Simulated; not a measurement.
# Rb2NiF6 (started from the K2PtCl6 type) (Fm-3m): how robust is the cRPA U?

Wanted: the sensitivity and cost of U and J for Rb2NiF6 (started from the K2PtCl6 type) (Fm-3m).

Main program and level: unnamed code; constrained RPA on LDA, plane waves, PAW.

The structure was built from a prototype and need not be the compound's stable phase.

### Step 1. Starting point

Symmetry: Fm-3m, No. 225, cubic system. Conventional cell: a = 8.125 Å, b = 8.125 Å, c = 8.125 Å, α = 90.00°, β = 90.00°, γ = 90.00°. Rb has 12 F at 2.89 Å nearest. Nearest to Ni lie 6 F at 1.76 Å. Nearest to F lie 1 Ni at 1.76 Å and 4 Rb at 2.89 Å. Farther neighbours and most contacts between anions are not listed.

The structure was relaxed with LDA. The structure type comes from a generator and need not be one that this composition takes. The structure was generated from a model, not taken from a measurement. The runs that relaxed it are not among those shown. The program's search for lower electronic states was switched off, so nothing shows that the state found is the lowest. The default PAW set here is soft_2. Its files were made with PBE.

### Step 2. Base: Ni eg, bands c1 to c2, 4×4×4 mesh, medium accuracy

Constrained RPA screens the interaction with every transition except those inside the target bands, which a later many-body model would treat itself.

Contents of input.yaml:

```yaml
crystal:
  lattice:
    - [4.06270793, 4.06270793, 0.0]
    - [0.0, 4.06270793, 4.06270793]
    - [4.06270793, 0.0, 4.06270793]
  atoms:
    - { symbol: Rb, position: [0.25, 0.25, 0.25] }
    - { symbol: Rb, position: [0.75, 0.75, 0.75] }
    - { symbol: Ni, position: [0.0, 0.0, 0.0] }
    - { symbol: F, position: [0.217043658, 0.217043658, 0.782956342] }
    - { symbol: F, position: [0.782956342, 0.782956342, 0.217043658] }
    - { symbol: F, position: [0.217043658, 0.782956342, 0.217043658] }
    - { symbol: F, position: [0.782956342, 0.217043658, 0.782956342] }
    - { symbol: F, position: [0.782956342, 0.217043658, 0.217043658] }
    - { symbol: F, position: [0.217043658, 0.782956342, 0.782956342] }
kpoints:
  mp_grid: { grid: [8, 8, 8] }
hamiltonian:
  xc: lda
scf:
  occupations: { method: gaussian, width: 0.08 }
  n_extra_bands: 19
  max_iter: 150
  lower_state_search: "off"
output:
  crpa:
    kmesh: [4, 4, 4]
    target_bands: [c1, c2]
    projections: [{ species: Ni, l: d, shell: 3, orbitals: [dz2, dx2-y2] }]
  local_orbitals:
    kmesh: [8, 8, 8]
    orbitals: [{ species: Ni, l: d, shell: 3, orbitals: [dz2, dx2-y2] }]
    window: { bands: [c1, c2] }
    seedname: lo
```

On the command line:

```
$ dft run input.yaml --threads 4 --pin off --max-ram 14745MiB --backend cpu --events-out ev --progress --plain --runs-dir out
```

Numbers of over 12 decimals in the logs are rounded to 6 here.

Log:

```text
scf.n_extra_bands = 19 over 39 filled bands (N_el = 78.0): the run solves 58 bands
Engine: dft, aarch64-unknown-linux-gnu
Pseudopotentials: kind: paw
Pseudopotential: Rb, paw, valence charge 9, recommended cutoff 420 eV (normal), Rb.paw
Pseudopotential: Ni, paw, valence charge 18, recommended cutoff 420 eV (normal), Ni.paw
Pseudopotential: F, paw, valence charge 7, recommended cutoff 420 eV (normal), F.paw
Functional definition: SPW92
  exchange = slater_x
  correlation = pw_c
Crystal: 9 atoms, lattice volume = 134.115 Å³
Basis set: ecut = 420 eV, 2685 PW (Γ)
Bands: 58, of which v1, the nominal top of the filled ones, is band 39 counted from 1 (38 counted from 0)
Symmetry: 48 space group operations
Space group: Fm-3m (ITA 225), of the structure as read, at distance tolerance 5.1e-5 Å
k-points: 29 of 512
Non-local potential: Rb, projectors of the file, l = 0: 3, l = 1: 2, l = 2: 2
Non-local potential: Ni, projectors of the file, l = 0: 3, l = 1: 2, l = 2: 3, l = 3: 1
Non-local potential: F, projectors of the file, l = 0: 2, l = 1: 2, l = 2: 1
PAW form: soft (Blöchl's): semilocal exchange-correlation on the pseudo side does not see the compensation charge
PAW frozen core: Rb, regenerated for the run's functional, and the local potential with it (the file was generated under x = pbe(κ = 0.804, μ = 0.219515), c = pbe(β = 0.066725))
PAW frozen core: Ni, regenerated for the run's functional, and the local potential with it (the file was generated under x = pbe(κ = 0.804, μ = 0.219515), c = pbe(β = 0.066725))
PAW frozen core: F, regenerated for the run's functional, and the local potential with it (the file was generated under x = pbe(κ = 0.804, μ = 0.219515), c = pbe(β = 0.066725))
PAW one-centre angular grid: Rb, 110 points (default); XC on 64 Gauss nodes
PAW one-centre angular grid: Ni, 590 points (default); XC on 64 Gauss nodes
PAW one-centre angular grid: F, 110 points (default); XC on 64 Gauss nodes
Initial density: superposition of atomic densities (neutral atoms: chi_scale 0, normalization atom), corrected by the library's trained network
Initial wavefunctions: pseudopotential atomic-orbital guess
Functional: x = slater, c = lda
SCF iter   1: F=—  HF=-16880.924984 eV  |F-HF|=—  |Δ(HF+E_count)|=         —  Δρ=1.81e-2  dr2=3.02e-1  ethr=1.77e-3  ⟨swp⟩=6.1  Hψ=7068  notcnv=0  defer=168
preconditioner: auto → Resta (q_TF=auto, 2.493 Å⁻¹)  ε∞=3.0  [insulator: Δε(μ)=1.747 eV  Ē_g=18.804 eV  σ=0.080 eV  W_gap=1.00  n_scr=26 (ndim 8)  ℏωp=26.8 eV  f_vac=0.145  D(μ)=0.00/eV (n_scr^D=0)  ε∞_Penn≈3.0]
SCF iter   2: F=—  HF=-16880.853091 eV  |F-HF|=—  |Δ(HF+E_count)|=   7.19e-2  Δρ=1.26e-2  dr2=1.25e-1  ethr=3.87e-4  ⟨swp⟩=2.0  Hψ=2710  notcnv=0  defer=328
[...]
SCF iter   8: F=—  HF=-16880.836774 eV  |F-HF|=—  |Δ(HF+E_count)|=   2.48e-7  Δρ=1.21e-5  dr2=1.44e-7  ethr=1.28e-10  ⟨swp⟩=10.6  Hψ=7877  notcnv=0
SCF iter   9: F=-16880.836774 eV  HF=-16880.836774 eV  |F-HF|=1.15e-9  |Δ(HF+E_count)|=   7.36e-9  Δρ=6.15e-7  dr2=1.34e-9  ethr=1.28e-10  ⟨swp⟩=2.7  Hψ=3737  notcnv=0
SCF 1 converged in 9 iterations: F = -16880.836774 eV  dr2 = 1.34e-9
[...]
NSCF: frozen V_eff on 32 k-points
NSCF: frozen V_eff on 8 k-points
[...]
cRPA screening: q 1/64
cRPA screening: q 2/64
cRPA screening: q 10/64 (q-point 3)
cRPA screening: q 14/64 (q-point 6)
cRPA screening: q 20/64 (q-point 7)
cRPA screening: q 44/64 (q-point 8)
cRPA screening: q 56/64 (q-point 11)
cRPA screening: q 59/64 (q-point 28)
SCF converged after 9 iterations
Free energy (F): -16880.836774 eV
Harris-Foulkes:  -16880.836774 eV  (|F-HF|=1.15e-9)
Internal energy: -16880.836774 eV  (E = F + TS)
E sigma→0 (E₀):  -16880.836774 eV
Fermi energy:    3.246674 eV
--- Per-component energies (eV) ---
  E_band       = -913.648646
  E_kinetic    = 1892.893155
  E_local      = -11443.210078  (includes V_loc(G=0)·N_el)
  E_nonlocal   = 1434.052362
  E_hartree    = 4584.199752
  E_xc         = -811.169207
  E_vxc        = -988.683294  (∫ρ·V_xc dr)
  E_paw        = -7718.654340  (= ΣΔE_a)
  E_vpaw       = -977.114641  (= ΣTr[D̂ρ^β])
  E_aug_tail   = 0.013267  (compensation charges beyond the density's cutoff)
  E_ewald      = -4820.617835
  E_core_change = 1.656149  (= ΣΔE_core)
  E_smearing   = -0.000000  (= −TS)
  E_closure    = 0.000000  (closes the sum)
  Σ components = -16880.836774   (vs F -16880.836774, Δ=0.00e0)
--- Band table (eV; the first three rows and the last of 29) ---
  k-point 0: bands = [... 35 lower, 1.6091, 2.3659, 2.3659, 2.3659, 4.4790, 4.4790, 9.7321, 11.7106, ... 15 higher]
  k-point 1: bands = [... 35 lower, 1.5950, 2.3409, 2.3632, 2.3632, 4.4625, 4.4625, 9.9345, 11.8478, ... 15 higher]
  k-point 2: bands = [... 35 lower, 1.5582, 2.2820, 2.3573, 2.3573, 4.4235, 4.4235, 10.4783, 12.2328, ... 15 higher]
  k-point 28: bands = [... 35 lower, 1.4815, 2.2440, 2.2440, 2.3671, 4.2086, 4.4080, 12.4787, 12.6320, ... 15 higher]
--- cRPA (band scheme, projected local orbitals): target bands 40..41 (1-based), 2 Wannier function(s), 4×4×4 mesh, 82 bands' worth read of 87 solved, ecut_chi 136.0 eV, v(q+G=0) probe_charge, pair densities all_electron ---
  bands read: the sum over 82 bands ends inside a degenerate multiplet in 5 slots, whose members it reads at an even weight; the widest, k=0: bands 81 to 83 (counted from 1) at 2/3 each
  χ-basis size per q: N_G = 468..531
  window electrons = 0.0000, filled by tetrahedron_uncorrected; constrained ε̄⁻¹(q = 0, 0) head = 0.419445; min gauge Gram eig = 0.4566
  Kanamori averages over each shell's own Wannier functions (sites counted from 0, functions from 1):
    Site 2, 3D, 2 of 5 d orbitals (Wannier functions 1, 2; wannier90's mr 1, 4):
      screened: U = 5.3668 eV, U' = 4.4066 eV, J = 0.4801 eV
      screened, to within: U = 8.1e-3 eV, U' = 8.1e-3 eV, J = 5.8e-4 eV
      bare: V = 15.8528 eV, V' = 14.1776 eV, J = 0.8376 eV
  Hermiticity witness max|P − P†| over intra, direct and exchange elements: 1.07e-14 eV (screened), 3.18e-25 eV (bare)
  Reality witness max|Im| over intra, direct and exchange elements: 1.35e-20 eV (screened), 2.54e-20 eV (bare)
```

The job ended after 87 s (4 threads of Arm Neoverse V1, shared host; peak memory 1.1 GiB).

This step gave:

```
U                                                 : 5.367 eV
U prime (inter-orbital)                           : 4.407 eV
J                                                 : 0.4801 eV
bare V                                            : 15.85 eV
bare J                                            : 0.8376 eV
stated bound on U                                 : 0.008012 eV
U over bare V                                     : 0.3385
electrons in the window                           : 0
head of the constrained inverse dielectric matrix : 0.4194
least eigenvalue of the projection's overlap      : 0.4566
target functions                                  : 2
bands in the sums                                 : 82
r.m.s. miss of the model bands                    : 6.65e-5 eV
width of the target bands                         : 0.3727 eV
weight of the projected orbitals in the window    : 0.4680
```

On the Ni eg shell, screening brings the on-site interaction from 15.9 eV down to U = 5.37 eV.

### Step 3. Changed: 2×2×2 mesh

Edit input.yaml of step 2 so:

```diff
@@ -26,9 +26,4 @@
   crpa:
-    kmesh: [4, 4, 4]
+    kmesh: [2, 2, 2]
     target_bands: [c1, c2]
     projections: [{ species: Ni, l: d, shell: 3, orbitals: [dz2, dx2-y2] }]
-  local_orbitals:
-    kmesh: [8, 8, 8]
-    orbitals: [{ species: Ni, l: d, shell: 3, orbitals: [dz2, dx2-y2] }]
-    window: { bands: [c1, c2] }
-    seedname: lo
```

Log:

```text
[...]
Crystal: 9 atoms, lattice volume = 134.115 Å³
Basis set: ecut = 420 eV, 2685 PW (Γ)
Bands: 58, of which v1, the nominal top of the filled ones, is band 39 counted from 1 (38 counted from 0)
Symmetry: 48 space group operations
[...]
k-points: 29 of 512
[...]
SCF iter   1: F=—  HF=-16880.924984 eV  |F-HF|=—  |Δ(HF+E_count)|=         —  Δρ=1.81e-2  dr2=3.02e-1  ethr=1.77e-3  ⟨swp⟩=6.1  Hψ=7068  notcnv=0  defer=168
[...]
SCF iter   9: F=-16880.836774 eV  HF=-16880.836774 eV  |F-HF|=1.15e-9  |Δ(HF+E_count)|=   7.36e-9  Δρ=6.15e-7  dr2=1.34e-9  ethr=1.28e-10  ⟨swp⟩=2.7  Hψ=3737  notcnv=0
SCF 1 converged in 9 iterations: F = -16880.836774 eV  dr2 = 1.34e-9
[...]
NSCF: frozen V_eff on 3 k-points
[...]
cRPA screening: q 1/8
cRPA screening: q 2/8
cRPA screening: q 6/8 (q-point 4)
SCF converged after 9 iterations
Free energy (F): -16880.836774 eV
[...]
Internal energy: -16880.836774 eV  (E = F + TS)
E sigma→0 (E₀):  -16880.836774 eV
Fermi energy:    3.246674 eV
[...]
--- Band table (eV; the first three rows and the last of 29) ---
  k-point 0: bands = [... 35 lower, 1.6091, 2.3659, 2.3659, 2.3659, 4.4790, 4.4790, 9.7321, 11.7106, ... 15 higher]
  k-point 1: bands = [... 35 lower, 1.5950, 2.3409, 2.3632, 2.3632, 4.4625, 4.4625, 9.9345, 11.8478, ... 15 higher]
  k-point 2: bands = [... 35 lower, 1.5582, 2.2820, 2.3573, 2.3573, 4.4235, 4.4235, 10.4783, 12.2328, ... 15 higher]
  k-point 28: bands = [... 35 lower, 1.4815, 2.2440, 2.2440, 2.3671, 4.2086, 4.4080, 12.4787, 12.6320, ... 15 higher]
[...]
χ-basis size per q: N_G = 468..531
[...]
Site 2, 3D, 2 of 5 d orbitals (Wannier functions 1, 2; wannier90's mr 1, 4):
      screened: U = 5.3983 eV, U' = 4.4373 eV, J = 0.4805 eV
      screened, to within: U = 8.1e-3 eV, U' = 8.1e-3 eV, J = 6.1e-4 eV
      bare: V = 15.9546 eV, V' = 14.2798 eV, J = 0.8374 eV
[...]
```

Elapsed: 16 s, on 4 threads; peak memory 0.83 GiB; 58 s of CPU time.

Numbers from this step:

```
U                                                 : 5.398 eV
U prime (inter-orbital)                           : 4.437 eV
J                                                 : 0.4805 eV
bare V                                            : 15.95 eV
bare J                                            : 0.8374 eV
stated bound on U                                 : 0.008045 eV
U over bare V                                     : 0.3384
electrons in the window                           : 0
head of the constrained inverse dielectric matrix : 0.4174
least eigenvalue of the projection's overlap      : 0.4566
target functions                                  : 2
bands in the sums                                 : 82
width of the target bands                         : 0.3727 eV
weight of the projected orbitals in the window    : 0.4680
```

On the Ni eg shell, screening brings the on-site interaction from 16.0 eV down to U = 5.40 eV.

### Step 4. Changed: smooth pair densities

Edit input.yaml of step 3 so:

```diff
@@ -26,4 +26,5 @@
   crpa:
-    kmesh: [2, 2, 2]
+    kmesh: [4, 4, 4]
     target_bands: [c1, c2]
     projections: [{ species: Ni, l: d, shell: 3, orbitals: [dz2, dx2-y2] }]
+    pair_densities: pseudo
```

Log:

```text
[...]
Crystal: 9 atoms, lattice volume = 134.115 Å³
Basis set: ecut = 420 eV, 2685 PW (Γ)
Bands: 58, of which v1, the nominal top of the filled ones, is band 39 counted from 1 (38 counted from 0)
Symmetry: 48 space group operations
[...]
k-points: 29 of 512
[...]
χ-basis size per q: N_G = 468..531
[...]
Site 2, 3D, 2 of 5 d orbitals (Wannier functions 1, 2; wannier90's mr 1, 4):
      screened: U = 5.4073 eV, U' = 4.3884 eV, J = 0.5094 eV
      screened, to within: U = 1.2e-2 eV, U' = 1.2e-2 eV, J = 1.8e-4 eV
      screened, sum over states alone: U = 6.0749 eV, U' = 4.8191 eV, J = 0.6279 eV
      bare: V = 15.8528 eV, V' = 14.1776 eV, J = 0.8376 eV
[...]
[key lines of the parts left out:]
SCF converged after 9 iterations
Free energy (F): -16880.836774 eV
Fermi energy:    3.246674 eV
```

It took 87 s on 4 threads; peak memory 0.87 GiB.

This step gave:

```
U                                                 : 5.407 eV
U prime (inter-orbital)                           : 4.388 eV
J                                                 : 0.5094 eV
bare V                                            : 15.85 eV
bare J                                            : 0.8376 eV
stated bound on U                                 : 0.01196 eV
U over bare V                                     : 0.3411
electrons in the window                           : 0
head of the constrained inverse dielectric matrix : 0.4199
least eigenvalue of the projection's overlap      : 0.4566
target functions                                  : 2
bands in the sums                                 : 82
width of the target bands                         : 0.3727 eV
weight of the projected orbitals in the window    : 0.4680
```

On the Ni eg shell, screening brings the on-site interaction from 15.9 eV down to U = 5.41 eV.

### Step 5. Changed: sums over states on smooth products

Edit input.yaml of step 4 so:

```diff
@@ -29,2 +29,5 @@
     projections: [{ species: Ni, l: d, shell: 3, orbitals: [dz2, dx2-y2] }]
+    accuracy: sum_over_states
     pair_densities: pseudo
+    n_empty_bands: 78
+    ecut_chi: 136
```

Log:

```text
[...]
Crystal: 9 atoms, lattice volume = 134.115 Å³
Basis set: ecut = 420 eV, 2685 PW (Γ)
Bands: 58, of which v1, the nominal top of the filled ones, is band 39 counted from 1 (38 counted from 0)
Symmetry: 48 space group operations
[...]
k-points: 29 of 512
[...]
χ-basis size per q: N_G = 468..531
[...]
U and J over all bands: no bound (output.crpa.accuracy: sum_over_states); those below are of the sums over the bands read on the sphere of ecut_chi alone
[...]
Site 2, 3D, 2 of 5 d orbitals (Wannier functions 1, 2; wannier90's mr 1, 4):
      screened: U = 5.9014 eV, U' = 4.6562 eV, J = 0.6226 eV
      bare: V = 15.8528 eV, V' = 14.1776 eV, J = 0.8376 eV
[...]
[key lines of the parts left out:]
SCF converged after 9 iterations
Free energy (F): -16880.836774 eV
Fermi energy:    3.246674 eV
```

The job ended after 27 s (4 threads; peak memory 0.79 GiB).

This variant gives U = 5.90 eV against 5.37 eV. It is a finite sum over empty states with no bound on its error and stays out of the table below.

### Step 6. Changed: a hybrid parent, which the program doesn't serve

This step: constrained RPA on HSE06, plane waves, PAW.

Edit input.yaml of step 5 so:

```diff
@@ -18,3 +18,3 @@
 hamiltonian:
-  xc: lda
+  xc: hse06
 scf:
@@ -29,5 +29 @@
     projections: [{ species: Ni, l: d, shell: 3, orbitals: [dz2, dx2-y2] }]
-    accuracy: sum_over_states
-    pair_densities: pseudo
-    n_empty_bands: 78
-    ecut_chi: 136
```

Log:

```text
Error: output.crpa with hamiltonian.xc: <hybrid> — the cRPA pass is not lent the exchange term, and with exact exchange the velocity is complete only between two filled bands or a filled and an empty one, where its q→0 head needs it between a partly filled band and a filled or an empty one too; use an LDA or GGA functional, or a τ-reading meta-GGA without exact exchange such as r2scan
```

Elapsed: 0.03 s, on 4 threads; peak memory 0.032 GiB.

The program refused the input before any cycle.

The program's message: “Error: output.crpa with hamiltonian.xc: <hybrid> — the cRPA pass is not lent the exchange term, and with exact exchange the velocity is complete only between two filled bands or a filled and an empty …”

The fault put into this input: a hybrid parent, which the program doesn't serve.

(Continued in part 2 of 2.)

[Paths, hosts, dates, memory and timing lines, banners, echoed tables and standing remarks are left out of the program output.]

[Logs are printed without paths, hosts, clocks, repeated set-up lines and the standing remarks that a program may print on its own settings, such as how far it seeks lower states.]

[Runs of the session that timed out or met a known fault of the program may be left out.]

[Hosts, paths, dates, database ids (printed as entryN), source tags and the programs' standing remarks are cut or masked in the printed files.]
